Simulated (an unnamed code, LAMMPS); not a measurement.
# Glassy 79P2O5-21K2O (mol %) (117 atoms): a short ab initio trajectory, part 3 of 3

Aim: follow glassy 79P2O5-21K2O (mol %) (117 atoms) for a short time with forces from DFT, then look at structure and electrons in the last frame.

unnamed code; Kohn-Sham DFT, PBE, PAW (set soft_2), plane waves.

The cell: 30 P, 8 K and 79 O. The quench rate of 10 K/ps is orders of magnitude faster than experiment. The network of bonds at the start is that of the classical potential that made the cell. Sampling is at Γ alone, for a cell whose shortest periodic width is 12 Å.

So far, density (g/cm³): step 4 (structure statistics late in the run) 2.53.

**5. Single point at the last frame (continued)**

The levels nearest the highest filled one (over half full), pooled over k-points and spins:

```tsv
level less the highest filled one (eV)	occupation
-0.411	2
-0.399	2
-0.319	2
-0.247	2
-0.0427	2
0	2
2.62	0
3.40	0
3.57	0
3.81	0
3.87	0
4.21	0
```

Valence density in the ab plane at fractional z = 0.173, with atoms of P and K and O within 0.2 Å of it. It is the smooth field of the valence electrons, not physical close to the nuclei.

Ten steps, logarithmic in the rise over the least value, from '0' (0.0 e/Å³) to '9' (6.8 e/Å³), each cell a mean:
```
446787532221100000014565311379985
457887421000000000136888631368876
245664210000000000136888631134554
443321000000000000024676421012344
432100000000111110001232222211134
211000000001245431000012356531112
000000000002578752111112578852100
111100000002578854334433578742000
455420000001346654578865455531012
799741111100134544689975324421013
799742355421246764467754445421114
567644678643479974223322344421013
345444577654579974100001223211001
356543344544456642000001111100001
468753113456543210000122110000001
478853112578752100001233211000001
245531013699863100001233333432101
112210002478742000000122357764200
000110001233321000000001478875200
001222111111100000000001357764200
001334334454210000000000124432000
002344456887410000000000000110000
112343257898520000000000000123321
223565455665310000001111001257763
```
Columns run along a (11.8 Å), rows up along b (11.8 Å). Atoms in or near the plane, at fractional coordinates: P at (0.18, 0.06), P at (0.00, 0.88), P at (0.76, 0.60), K at (0.67, 0.90), O at (0.05, 0.57), O at (0.45, 0.49), O at (0.91, 0.97), O at (0.62, 0.60), O at (0.30, 0.07), O at (0.34, 0.30).

ELF in the ab plane at fractional z = 0.173, with atoms of P and K and O within 0.2 Å of it. It is the smooth field of the valence electrons, not physical close to the nuclei.

Values, 13 rows by 16 columns, each cell a mean:
```
0.39 0.73 0.77 0.36 0.23 0.25 0.07 0.00 0.02 0.49 0.82 0.79 0.19 0.66 0.64 0.72
0.13 0.55 0.62 0.23 0.01 0.01 0.01 0.02 0.02 0.51 0.81 0.81 0.26 0.21 0.50 0.33
0.24 0.09 0.03 0.01 0.01 0.04 0.28 0.31 0.06 0.07 0.33 0.26 0.40 0.37 0.07 0.24
0.04 0.03 0.01 0.00 0.01 0.42 0.82 0.78 0.31 0.12 0.11 0.40 0.77 0.79 0.27 0.04
0.63 0.65 0.23 0.02 0.02 0.26 0.60 0.70 0.41 0.67 0.67 0.40 0.50 0.58 0.15 0.19
0.71 0.71 0.29 0.47 0.54 0.08 0.34 0.59 0.37 0.68 0.70 0.41 0.27 0.37 0.07 0.46
0.58 0.53 0.38 0.77 0.77 0.37 0.71 0.63 0.54 0.15 0.19 0.17 0.45 0.41 0.09 0.23
0.52 0.71 0.35 0.30 0.47 0.35 0.48 0.51 0.34 0.03 0.20 0.16 0.09 0.12 0.02 0.10
0.71 0.81 0.52 0.07 0.61 0.66 0.67 0.15 0.01 0.19 0.63 0.60 0.12 0.15 0.03 0.12
0.19 0.31 0.11 0.06 0.63 0.76 0.66 0.10 0.01 0.08 0.29 0.19 0.64 0.82 0.40 0.02
0.01 0.07 0.11 0.07 0.16 0.20 0.06 0.03 0.02 0.00 0.01 0.17 0.81 0.84 0.49 0.01
0.02 0.12 0.21 0.38 0.72 0.77 0.35 0.01 0.00 0.01 0.02 0.02 0.21 0.24 0.11 0.06
0.09 0.33 0.37 0.34 0.72 0.80 0.49 0.03 0.00 0.04 0.17 0.13 0.03 0.45 0.75 0.57
```
Columns run along a (11.8 Å), rows up along b (11.8 Å). Atoms in or near the plane, at fractional coordinates: P at (0.18, 0.06), P at (0.00, 0.88), P at (0.76, 0.60), K at (0.67, 0.90), O at (0.05, 0.57), O at (0.45, 0.49), O at (0.91, 0.97), O at (0.62, 0.60), O at (0.30, 0.07), O at (0.34, 0.30).

Mean Löwdin charges: K +0.84, O -0.76, P +2.16 e (they miss 1.7 % of the electrons, so they add up to more than the cell's charge).

A closer look about O82, which has 1 bonded neighbour where the commonest count for O is 2: 15 atoms, nearest first, numbered in the order of the input, with positions taken from that point.

```tsv
atom	x	y	z	distance (Å)	bonds	Löwdin charge (e)	Fx	Fy	Fz (eV/Å)
O82	0.00	0.00	0.00	0.00	1	-0.78	-0.36	-0.14	-2.20
P8	0.26	-0.42	1.35	1.44	4	2.22	-0.71	1.24	1.87
O94	-0.53	0.67	2.26	2.42	2	-0.71	1.05	-1.31	-0.14
O98	1.74	-0.49	1.81	2.56	2	-0.74	-0.18	-0.29	0.12
O57	-0.30	-1.77	1.93	2.63	2	-0.73	-0.97	-1.35	-0.02
P10	-2.20	-0.83	-1.48	2.78	4	2.16	-3.97	-0.62	0.55
O75	-1.19	-1.92	-1.74	2.85	2	-0.70	0.74	-0.62	0.63
O58	1.05	-2.63	-0.54	2.88	3	-0.74	0.42	0.35	-1.79
O72	-0.03	1.88	-2.20	2.89	2	-0.73	0.93	-0.99	0.03
O92	-1.93	0.49	-2.24	3.00	2	-0.69	-0.35	-0.98	-1.04
O45	1.06	-1.03	-2.62	3.01	1	-0.83	0.02	0.31	0.16
P20	0.40	-2.22	-2.05	3.05	4	2.08	1.53	-1.83	-0.72
P24	-1.56	1.92	-1.82	3.08	4	2.22	0.84	3.13	-1.24
O66	-3.04	-0.74	-0.28	3.14	1	-0.68	1.02	-0.28	-0.54
O107	-1.87	2.46	-0.54	3.14	1	-0.75	-0.72	0.43	1.92
```

The column of bonds counts only the pairs O-P within 2.11 Å, O-K within 3.38 Å; other neighbours, such as metal atoms beside each other in a compound, aren't counted, and periodic images can show an atom twice.

**6. Outcome**

- mean temperature, second half: 716.9 K
- temperature swing, second half: 51.64 K
- slope of the conserved energy against time, by least squares: -0.3211 meV/atom/ps
- free energy per atom: -682.2584 eV/atom
- pressure: 2.574 GPa
- r.m.s. force component: 1.245 eV/Å
- gap (highest filled to lowest empty level): 2.624 eV
- wall time of the 2 DFT runs: 23 min

What this shows: Over the second half of 120 fs the temperature averages 717 K with swings of 52 K r.m.s. The conserved energy stays within 0.16 meV/atom, peak to peak. The mean temperature of 717 K lies well off the 600 K of the input, so the thermostat hasn't yet brought the run to equilibrium. The count of bonds goes from 170 in the first frame to 171 in the last, by one set of cutoffs: 6 pairs passed out of them and 7 came within. The run spans 0.12 ps, too short for its means to be equilibrium values. Counting bonds as in the table, 38 % of K atoms have 6 and as many 7, 58 % of O atoms have 2 and 93 % of P atoms have 4 bonded neighbours. 54 % of the oxygens bridge two formers (P) and 46 % are non-bridging.

The highest filled and lowest empty levels differ by 2.62 eV (at Γ alone); a semilocal functional tends to put such gaps too low. In a disordered cell it changes from sample to sample, and tail or defect levels can set it.

What to keep in mind: The network of bonds at the start is that of the classical potential that made the cell; in DFT 6 of its 170 bonded pairs passed out of the cutoffs and 7 came within them. The pressure of 2.6 GPa is that of one thermal frame at a volume set beforehand, without the kinetic term.

Wall times in the study that this comes from, which may hold more runs than are used here (K8P30O79, 117 atoms), on shared hosts:

| program | run | level | k-mesh | cutoff | hardware | wall time |
| --- | --- | --- | --- | --- | --- | --- |
| unnamed code | dynamics of 120 steps | PBE | 1×1×1 | 420 eV | 4 threads of Arm Neoverse V2 | 23 min |
| unnamed code | SCF and DOS | PBE | 1×1×1 | 420 eV | 4 threads of Arm Neoverse V2 | 32 s |

[Logs are printed without paths, hosts, clocks, repeated set-up lines and the standing remarks that a program may print on its own settings, such as how far it seeks lower states.]

[Hosts, paths, dates, database ids (printed as entryN), source tags and the programs' standing remarks are cut or masked in the printed files.]
